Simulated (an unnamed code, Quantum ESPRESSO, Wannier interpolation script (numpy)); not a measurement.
## 1 ML Cr on W(110), 1 substrate layers: anomalous Hall and Nernst conductivities from Wannier functions

Aim: the intrinsic anomalous Hall and Nernst conductivities of 1 ML Cr on W(110), 1 substrate layers, and how far they are converged.

Method: PBE, plane waves, spinors with spin–orbit coupling; Wannier interpolation on the unnamed code's states.

**1. The structure**

The cell holds 2 atoms: 1 W and 1 Cr. Cell: a = 2.741 Å, b = 2.741 Å, c = 16.126 Å, α = 90.0°, β = 90.0°, γ = 109.5°. pseudomorphic film on a typed substrate lattice, hard-sphere layer spacings, unrelaxed, 14 A of vacuum. Vacuum lies along c.

 

**2. Self-consistent run**

Without spin–orbit coupling the anomalous Hall conductivity of a collinear magnet vanishes, so the run uses two-component states. It also sets the energy scale for the windows of the Wannier step. With the coupling on, the direction of the moments lowers the symmetry and decides which components may be finite. A path through the zone is solved too, as a test for the model.

Starting order: parallel moments, majority spin along (0.00, 0.00, 1.00).

input.yaml reads:

```yaml
crystal:
  lattice:
    - [1.582345, -2.237774, 0.0]
    - [1.582345, 2.237774, 0.0]
    - [0.0, 0.0, 16.126157]
  atoms:
    - { symbol: W, position: [0.0, 0.0, 0.434077] }
    - { symbol: Cr, position: [0.5, 0.5, 0.565923], spin: 2.5, spin_axis: [0.0, 0.0, 1.0] }
kpoints:
  mp_grid: { grid: [8, 8, 1] }
  band_path:
    path:
      - [0.0, 0.0, 0.0]
      - [0.5, -0.5, 0.0]
      - [0.6250000269, -0.3749999731, 0.0]
      - [0.3749999731, 0.3749999731, 0.0]
      - [0.0, 0.0, 0.0]
      - [0.5, 0.0, 0.0]
    npoints: 15
scf:
  occupations: { method: fermi_dirac, width: 0.05 }
  n_extra_bands: 26
  max_iter: 120
  lower_state_search: standard
hamiltonian:
  xc: pbe
  pseudopotentials: { kind: nc_fr }
magnetization:
  noncollinear: true
  spin_orbit: true
basis:
  ecutwfc: 1020.0
output:
  write_bands: true
  eigenvalues: true
checkpoint:
  write: ck
```

On the command line:

```
> dft run input.yaml --threads 2 --pin off --max-ram 6144MiB --backend cpu --events-out ev --progress --plain --runs-dir out
```

Numbers of over 12 decimals in the logs are rounded to 6 here.

Log:

```text
Warning: basis.ecutwfc = 1020 eV is below the records' recommended 1278.935154 eV, and the density's cutoff is lower with it unless basis.ecutrho_ratio is high enough to keep the records' density cutoff: compare with a run at a higher cutoff
scf.n_extra_bands = 26 over 28 filled bands (N_el = 28.0): the run solves 54 bands
Engine: dft, aarch64-unknown-linux-gnu
Pseudopotentials: kind: nc_fr
Pseudopotential: W, nc_fr, valence charge 14, recommended cutoff 1006.821291 eV (normal), W.nc_fr.paw (PseudoDojo's, or run here from an input of PseudoDojo's: the run reads no file of this project's for it)
Pseudopotential: Cr, nc_fr, valence charge 14, recommended cutoff 1278.935154 eV (normal), Cr.nc_fr.paw (PseudoDojo's, or run here from an input of PseudoDojo's: the run reads no file of this project's for it)
Functional definition: PBE
  parameter kappa = 0.804
  parameter beta = 0.066725
  exchange = pbe_x(kappa = kappa, mu = beta*pi^2/3)
  correlation = pbe_c(beta = beta)
Crystal: 2 atoms, lattice volume = 114.203 Å³
Basis set: ecut = 1020 eV, 8421 PW (Γ)
Bands: 54, of which v1, the nominal top of the filled ones, is band 28 counted from 1 (27 counted from 0)
Symmetry: 2 space group operations + 2 with time reversal
Magnetic group: BNS 35.168 (UNI 266), of the structure as read, at distance tolerance 4.9e-5 Å
k-points: 21 of 64 (time reversal used)
Projection manifold: j_resolved (fully-relativistic pseudo-atomic orbitals)
Non-local potential: W, projectors of the file, l = 0: 2, l = 1: 4, l = 2: 4, l = 3: 4
Non-local potential: Cr, projectors of the file, l = 0: 2, l = 1: 4, l = 2: 4
Initial density: superposition of atomic densities (neutral atoms: chi_scale 0, normalization atom)
Starting moments: Σ|m| = 2.5 μB on 1 of 2 sites
Initial wavefunctions: pseudopotential atomic-orbital guess
Functional: x = pbe(κ = 0.804, μ = 0.219515), c = pbe(β = 0.066725)
SCF iter   1: F=—  HF=-4490.158514 eV  |F-HF|=—  |Δ(HF+E_count)|=         —  Δρ=1.39e-1  dr2=6.72e1  dr2_m=2.27e0  ethr=3.10e-3  |M|=1.31e0 ∫|m|=1.69e0 μB  |m|>n=1.2e-1 m-floor=1.2e-1 τ_xc=0.0e0 mc-row=1.2e-1  β_m=0.30  ⟨swp⟩=11.7  Hψ=8568  notcnv=0  defer=192
preconditioner: auto → none  [metal: Δε(μ)=0.045 eV  Ē_g=8.838 eV  σ=0.050 eV  W_gap=0.21  n_scr=10 (ndim 8)  ℏωp=12.0 eV  f_vac=0.598  D(μ)=2.00/eV (n_scr^D=8)  sad-step TF]
SCF iter   2: F=—  HF=-4488.639709 eV  |F-HF|=—  |Δ(HF+E_count)|=    1.52e0  Δρ=1.23e-1  dr2=5.59e1  dr2_m=2.66e-1  ethr=3.10e-3  |M|=2.09e0 ∫|m|=2.48e0 μB  |m|>n=4.3e-2 m-floor=4.4e-2 τ_xc=3.3e-3 mc-row=4.4e-2 uncertified=281  β_m=1.00  ⟨swp⟩=4.2  Hψ=2811  notcnv=0  defer=304
SCF iter   3: F=—  HF=-4487.251562 eV  |F-HF|=—  |Δ(HF+E_count)|=    1.39e0  Δρ=6.60e-2  dr2=1.99e1  dr2_m=3.28e-1  ethr=3.10e-3  |M|=1.62e0 ∫|m|=2.09e0 μB  |m|>n=4.4e-2 m-floor=4.4e-2 τ_xc=2.3e-3 mc-row=4.4e-2 uncertified=10875  β_m=0.30  ⟨swp⟩=4.1  Hψ=2523  notcnv=0  defer=305
SCF iter   4: F=—  HF=-4486.490525 eV  |F-HF|=—  |Δ(HF+E_count)|=   7.61e-1  Δρ=1.71e-2  dr2=3.87e-1  dr2_m=2.79e-2  ethr=3.10e-3  |M|=1.91e0 ∫|m|=2.39e0 μB  |m|>n=4.3e-2 m-floor=7.8e-2 τ_xc=5.1e-3 mc-row=7.8e-2 uncertified=8039  β_m=1.00  ⟨swp⟩=3.2  Hψ=1849  notcnv=0  defer=308
SCF iter   5: F=—  HF=-4486.481106 eV  |F-HF|=—  |Δ(HF+E_count)|=   9.42e-3  Δρ=8.33e-3  dr2=4.82e-1  dr2_m=1.18e-2  ethr=1.38e-3  |M|=2.03e0 ∫|m|=2.54e0 μB  |m|>n=1.2e-5 m-floor=1.2e-5 τ_xc=8.7e-3 mc-row=1.2e-5 uncertified=15471  β_m=1.00  ⟨swp⟩=2.1  Hψ=1410  notcnv=0  defer=310
SCF iter   6: F=—  HF=-4486.489138 eV  |F-HF|=—  |Δ(HF+E_count)|=   8.03e-3  Δρ=1.04e-2  dr2=5.20e-1  dr2_m=1.64e-2  ethr=1.38e-3  |M|=2.15e0 ∫|m|=2.68e0 μB  |m|>n=1.2e-5 m-floor=1.2e-5 τ_xc=1.3e-2 mc-row=1.2e-5 uncertified=10010  β_m=1.00  ⟨swp⟩=1.7  Hψ=1049  notcnv=0  defer=310
SCF iter   7: F=—  HF=-4486.478493 eV  |F-HF|=—  |Δ(HF+E_count)|=   1.06e-2  Δρ=4.70e-3  dr2=3.39e-2  dr2_m=5.96e-3  ethr=1.38e-3  |M|=2.22e0 ∫|m|=2.77e0 μB  |m|>n=1.2e-5 m-floor=1.2e-5 τ_xc=1.6e-2 mc-row=1.2e-5 uncertified=9770  β_m=1.00  ⟨swp⟩=1.1  Hψ=1144  notcnv=0  defer=310
SCF iter   8: F=—  HF=-4486.481979 eV  |F-HF|=—  |Δ(HF+E_count)|=   3.49e-3  Δρ=4.06e-3  dr2=1.91e-3  dr2_m=4.46e-3  ethr=1.21e-4  |M|=2.30e0 ∫|m|=2.87e0 μB  |m|>n=0.0e0 m-floor=0.0e0 τ_xc=2.0e-2 mc-row=0.0e0 uncertified=17391  β_m=1.00  ⟨swp⟩=2.0  Hψ=1244  notcnv=0  defer=320
SCF iter   9: F=—  HF=-4486.485267 eV  |F-HF|=—  |Δ(HF+E_count)|=   3.29e-3  Δρ=4.83e-3  dr2=3.55e-3  dr2_m=6.22e-3  ethr=6.82e-6  |M|=2.38e0 ∫|m|=2.97e0 μB  |m|>n=0.0e0 m-floor=0.0e0 τ_xc=2.2e-2 mc-row=0.0e0 uncertified=23641  β_m=1.00  ⟨swp⟩=2.1  Hψ=1329  notcnv=0  defer=320
SCF iter  10: F=—  HF=-4486.487740 eV  |F-HF|=—  |Δ(HF+E_count)|=   2.47e-3  Δρ=3.30e-3  dr2=1.29e-3  dr2_m=2.92e-3  ethr=6.82e-6  |M|=2.43e0 ∫|m|=3.04e0 μB  |m|>n=0.0e0 m-floor=0.0e0 τ_xc=2.5e-2 mc-row=0.0e0 uncertified=16447  β_m=1.00  ⟨swp⟩=2.4  Hψ=1415  notcnv=0  defer=316
[...]
spin-set hold released at iteration 11 (site moments contracting): the magnetisation degrees of freedom join the quasi-Newton model from the next iteration; the mixer history was flushed
[...]
SCF iter  21: F=—  HF=-4486.494155 eV  |F-HF|=—  |Δ(HF+E_count)|=   1.80e-5  Δρ=1.64e-4  dr2=8.22e-6  dr2_m=1.34e-5  ethr=2.47e-7  |M|=2.73e0 ∫|m|=3.39e0 μB  |m|>n=0.0e0 m-floor=0.0e0 τ_xc=4.7e-2 mc-row=0.0e0 uncertified=3049  β_m=0.78  ⟨swp⟩=2.0  Hψ=1031  notcnv=0  defer=313
SCF iter  22: F=—  HF=-4486.494177 eV  |F-HF|=—  |Δ(HF+E_count)|=   2.15e-5  Δρ=1.60e-4  dr2=3.38e-5  dr2_m=8.76e-6  ethr=2.94e-8  |M|=2.74e0 ∫|m|=3.40e0 μB  |m|>n=0.0e0 m-floor=0.0e0 τ_xc=4.4e-2 mc-row=0.0e0 uncertified=2461  β_m=0.71  ⟨swp⟩=2.7  Hψ=1480  notcnv=0  defer=313
SCF iter  23: F=—  HF=-4486.494178 eV  |F-HF|=—  |Δ(HF+E_count)|=   8.55e-7  Δρ=1.09e-4  dr2=1.87e-5  dr2_m=4.24e-6  ethr=2.94e-8  |M|=2.75e0 ∫|m|=3.41e0 μB  |m|>n=0.0e0 m-floor=1.2e-5 τ_xc=4.4e-2 mc-row=1.2e-5 uncertified=3491  β_m=0.61  ⟨swp⟩=3.0  Hψ=1503  notcnv=0  defer=313
SCF iter  24: F=—  HF=-4486.494178 eV  |F-HF|=—  |Δ(HF+E_count)|=   4.17e-7  Δρ=4.29e-5  dr2=5.82e-7  dr2_m=7.93e-7  ethr=2.94e-8  |M|=2.75e0 ∫|m|=3.41e0 μB  |m|>n=0.0e0 m-floor=0.0e0 τ_xc=4.2e-2 mc-row=0.0e0 uncertified=1749  β_m=0.73  ⟨swp⟩=2.1  Hψ=1110  notcnv=0  defer=313
SCF iter  25: F=—  HF=-4486.494180 eV  |F-HF|=—  |Δ(HF+E_count)|=   2.12e-6  Δρ=6.90e-5  dr2=4.45e-5  dr2_m=3.16e-7  ethr=2.08e-9  |M|=2.74e0 ∫|m|=3.40e0 μB  |m|>n=0.0e0 m-floor=0.0e0 τ_xc=4.2e-2 mc-row=0.0e0 uncertified=806  β_m=0.73  ⟨swp⟩=3.0  Hψ=1656  notcnv=0  defer=313
SCF iter  26: F=—  HF=-4486.494179 eV  |F-HF|=—  |Δ(HF+E_count)|=   1.30e-6  Δρ=1.86e-5  dr2=2.22e-6  dr2_m=5.99e-8  ethr=2.08e-9  |M|=2.74e0 ∫|m|=3.40e0 μB  |m|>n=0.0e0 m-floor=0.0e0 τ_xc=4.1e-2 mc-row=0.0e0 uncertified=678  β_m=0.82  ⟨swp⟩=2.1  Hψ=1155  notcnv=0  defer=313
SCF iter  27: F=—  HF=-4486.494179 eV  |F-HF|=—  |Δ(HF+E_count)|=   2.84e-9  Δρ=8.05e-6  dr2=4.06e-7  dr2_m=1.48e-8  ethr=2.08e-9  |M|=2.74e0 ∫|m|=3.40e0 μB  |m|>n=0.0e0 m-floor=0.0e0 τ_xc=4.1e-2 mc-row=0.0e0 uncertified=706  β_m=0.66  ⟨swp⟩=2.1  Hψ=1127  notcnv=0  defer=313
iter 28 met the thresholds in force, and the SCF goes on: an eigenvalue changes by 0.84 meV, over its tolerance of 0.50 meV (output.eigenvalues, Limitations)
SCF iter  28: F=-4486.494179 eV  HF=-4486.494179 eV  |F-HF|=1.67e-8  |Δ(HF+E_count)|=   2.36e-8  Δρ=4.66e-6  dr2=2.40e-8  dr2_m=9.27e-9  ethr=3.57e-10  |M|=2.74e0 ∫|m|=3.40e0 μB  |m|>n=0.0e0 m-floor=0.0e0 τ_xc=4.1e-2 mc-row=0.0e0 uncertified=653  β_m=0.68  ⟨swp⟩=17.3  Hψ=7560  notcnv=0
SCF iter  29: F=-4486.494179 eV  HF=-4486.494179 eV  |F-HF|=1.36e-9  |Δ(HF+E_count)|=   3.53e-9  Δρ=1.85e-6  dr2=2.46e-9  dr2_m=1.86e-9  ethr=8.59e-11  |M|=2.74e0 ∫|m|=3.40e0 μB  |m|>n=0.0e0 m-floor=0.0e0 τ_xc=4.1e-2 mc-row=0.0e0 uncertified=653  ⟨swp⟩=3.0  Hψ=3660  notcnv=0
SCF 1 converged in 29 iterations: F = -4486.494179 eV  dr2 = 2.46e-9
NSCF: frozen V_eff on 76 k-points
SCF converged after 29 iterations
an eigenvalue changed by more than its tolerance at an iteration that met the thresholds in force, so the SCF went on 1 time: the last check found none over its tolerance
Magnetization: |M| = 2.7447 μB,  M = (+0.0000, -0.0000, +2.7447) μB
Absolute magnetization: 3.4048 μB (∫|m|)
  site 0: m = (-0.0000, -0.0000, -0.2263) μB, |m| = 0.2263 μB  (R = 1.09 Å)
  site 1: m = (+0.0000, -0.0000, +2.6339) μB, |m| = 2.6339 μB  (R = 1.09 Å)
Free energy (F): -4486.494179 eV
Harris-Foulkes:  -4486.494179 eV  (|F-HF|=1.36e-9)
Internal energy: -4486.465827 eV  (E = F + TS)
E sigma→0 (E₀):  -4486.480003 eV
Entropy (-TS):   -0.028352 eV (-14.176 meV/atom)
Fermi energy:    1.969331 eV
--- Per-component energies (eV) ---
  E_band       = -746.234440
  E_kinetic    = 1608.404910
  E_local      = -18387.881983  (includes V_loc(G=0)·N_el)
  E_nonlocal   = 160.519924
  E_hartree    = 8272.590000
  E_xc         = -808.695098
  E_vxc        = -672.454470  (∫ρ·V_xc dr)
  E_ewald      = 4668.596420
  E_smearing   = -0.028352  (= −TS)
  E_closure    = 0.000000  (closes the sum)
  Σ components = -4486.494179   (vs F -4486.494179, Δ=0.00e0)
--- Band table (eV; the first three rows and the last of 21) ---
  k-point 0: bands = [... 24 lower, 0.9425, 1.0357, 1.1635, 1.7231, 1.8389, 2.3397, 2.4035, 2.4709, ... 22 higher]
  k-point 1: bands = [... 24 lower, 0.8361, 0.9799, 1.4227, 1.4947, 1.9852, 2.1699, 2.3494, 2.3873, ... 22 higher]
  k-point 2: bands = [... 24 lower, 0.5385, 0.6599, 1.6250, 1.7281, 1.7995, 1.9916, 2.2090, 3.0022, ... 22 higher]
  k-point 20: bands = [... 24 lower, 1.1953, 1.7995, 2.7209, 2.8432, 3.3602, 3.8943, 3.9479, 3.9764, ... 22 higher]
```

The job ended after 4.3 min (2 threads of Arm Neoverse V2, shared host; peak memory 1.8 GiB).

This step gave:

* Fermi energy: 1.969 eV
* magnetization: 2.745 μB

Spin moment about the atom, smooth weight 0.5 Å wide by atom:

| atom | x (μB) | y (μB) | z (μB) | size |
| --- | --- | --- | --- | --- |
| W1 | 0.00 | 0.00 | -0.19 | 0.19 |
| Cr2 | 0.00 | 0.00 | 2.49 | 2.49 |

The run ends ferromagnetic, in the typed pattern.

The cutoff lies under the one recommended for these potentials, to save time; total energies need not be converged at it.

**3. The Wannier set**

Hall sums need up to millions of k-points, far too many to solve directly. Wannier functions carry the Hamiltonian from a coarse mesh to any point. States in the frozen window are kept exactly on the mesh, and the wide outer window gives the s and p orbitals states to project on.

Trial orbitals: W 6s, W 6p, W 5d, Cr 4s, Cr 4p and Cr 3d (36 spinor functions). The windows are counted from the Fermi energy of the run before: outer to 38.0 eV above it, frozen to 3.0 eV.

input.yaml, the sections that differ from step 2:

```yaml
kpoints:
  mp_grid: { grid: [8, 8, 1] }
checkpoint:
  read: ck
  post_process_only: true
output:
  wannier:
    kmesh: [5, 5, 1]
    projections:
      - { species: W, l: s, shell: 6 }
      - { species: W, l: p, shell: 6 }
      - { species: W, l: d, shell: 5 }
      - { species: Cr, l: s, shell: 4 }
      - { species: Cr, l: p, shell: 4 }
      - { species: Cr, l: d, shell: 3 }
    seedname: w
    disentanglement: { window: [-5.33, 39.97], frozen_window: [-5.33, 4.97] }
# crystal, scf, hamiltonian, magnetization, basis: as in step 2
```

Log:

```text
[...]
W: the file doesn't list 6p, so it is added from the neutral free atom
Cr: the file doesn't list 4p, so it is added from the neutral free atom
[...]
Crystal: 2 atoms, lattice volume = 114.203 Å³
Basis set: ecut = 1020 eV, 8421 PW (Γ)
Bands: 54, of which v1, the nominal top of the filled ones, is band 28 counted from 1 (27 counted from 0)
Symmetry: 2 space group operations + 2 with time reversal
[...]
k-points: 21 of 64 (time reversal used)
Projection manifold: j_resolved (fully-relativistic pseudo-atomic orbitals)
[...]
Stability of the state it starts from, as read at its close in the noncollinear treatment: not read negative (Ritz values of 1 − χ₀K, real part plus size of imaginary part, from 0.19 to 0.26, by the mixing steps under the symmetry group of the SCF that read it, where an eigenvalue check first deferred convergence)
Starting moments: Σ|m| = 2.5 μB on 1 of 2 sites; this step starts from the density that it was given
[...]
NSCF: frozen V_eff on 21 k-points
SCF 1: post-processed at a frozen density
[...]
WARN: eigensolver did not converge (k=6): 1 band(s) unlocked after 2 eigensolves, warm-restarted (20 sweeps on the last) at ethr=2.77e-12 eV (storage-precision floor; scheduled 1.00e-12 eV) (lowest unlocked band 53, counted from 0; max residual 4.57e-5 eV among the unlocked bands, 4.57e-5 eV over every band; other slots of this pass that fall short are told together in one closing line; warning suppressed until the next SCF loop or pass starts)
WARN: eigensolver did not converge in 2 slots of this pass, the one above among them; of largest residual over every band (k=9): 2 band(s) unlocked (lowest unlocked band 52, counted from 0; max residual 1.18e-3 eV among the unlocked bands, 1.18e-3 eV over every band); of lowest unlocked band (k=9): band 52
the Wannier pass solved 11 of the 25 points of its mesh, and has the states at the others by symmetry: states obtained by the crystal's operations at points that were solved too leave a residual of 5.75e-13 eV (read by the count's bands and the next), within 1.67e-5 eV
[...]
post-processed at a frozen density (a non-self-consistent diagonalisation pass)
Frozen density: held to its close (this run's Kohn–Sham map moves it by 1.001 times the closing residual that it is held to, a close tighter than 2.5e-8 e/Å³ being held as that figure; up to 4 times is held)
Magnetization: |M| = 2.7447 μB,  M = (+0.0000, -0.0000, +2.7447) μB
Absolute magnetization: 3.4048 μB (∫|m|)
  site 0: m = (+0.0000, +0.0000, -0.2263) μB, |m| = 0.2263 μB  (R = 1.09 Å)
  site 1: m = (-0.0000, +0.0000, +2.6339) μB, |m| = 2.6339 μB  (R = 1.09 Å)
Free energy (F): -4486.494179 eV
[...]
Internal energy: -4486.465827 eV  (E = F + TS)
E sigma→0 (E₀):  -4486.480003 eV
Entropy (-TS):   -0.028352 eV (-14.176 meV/atom)
Fermi energy:    1.969331 eV
[...]
--- Band table (eV; the first three rows and the last of 21) ---
  k-point 0: bands = [... 24 lower, 0.9425, 1.0357, 1.1635, 1.7231, 1.8389, 2.3397, 2.4035, 2.4709, ... 22 higher]
  k-point 1: bands = [... 24 lower, 0.8361, 0.9799, 1.4227, 1.4947, 1.9852, 2.1699, 2.3494, 2.3873, ... 22 higher]
  k-point 2: bands = [... 24 lower, 0.5385, 0.6599, 1.6250, 1.7281, 1.7995, 1.9916, 2.2090, 3.0022, ... 22 higher]
  k-point 20: bands = [... 24 lower, 1.1953, 1.7995, 2.7209, 2.8432, 3.3602, 3.8943, 3.9479, 3.9764, ... 22 higher]
```

It took 12 min on 2 threads; peak memory 2.6 GiB.

The run warns that some states missed the solver's threshold; the test on the path below shows whether that reached the model.

The run wrote the overlaps, projections and energies for the next step.

(Continued in part 2 of 2.)

[Logs and program files are shortened in this print: banners, set-up blocks, solver, clock and traceback lines can be left out without a mark of their own.]

[Logs are printed without paths, hosts, clocks, repeated set-up lines and the standing remarks that a program may print on its own settings, such as how far it seeks lower states.]

[Hosts, paths, dates, database ids (printed as entryN), source tags and the programs' standing remarks are cut or masked in the printed files.]

[Where a cell is said to come from a database of computed structures, the database is the Materials Project.]

[Lattice constants of own cells that a recipe calls measured were typed without a cited source.]

[This study's Quantum ESPRESSO runs used version 7.5.]
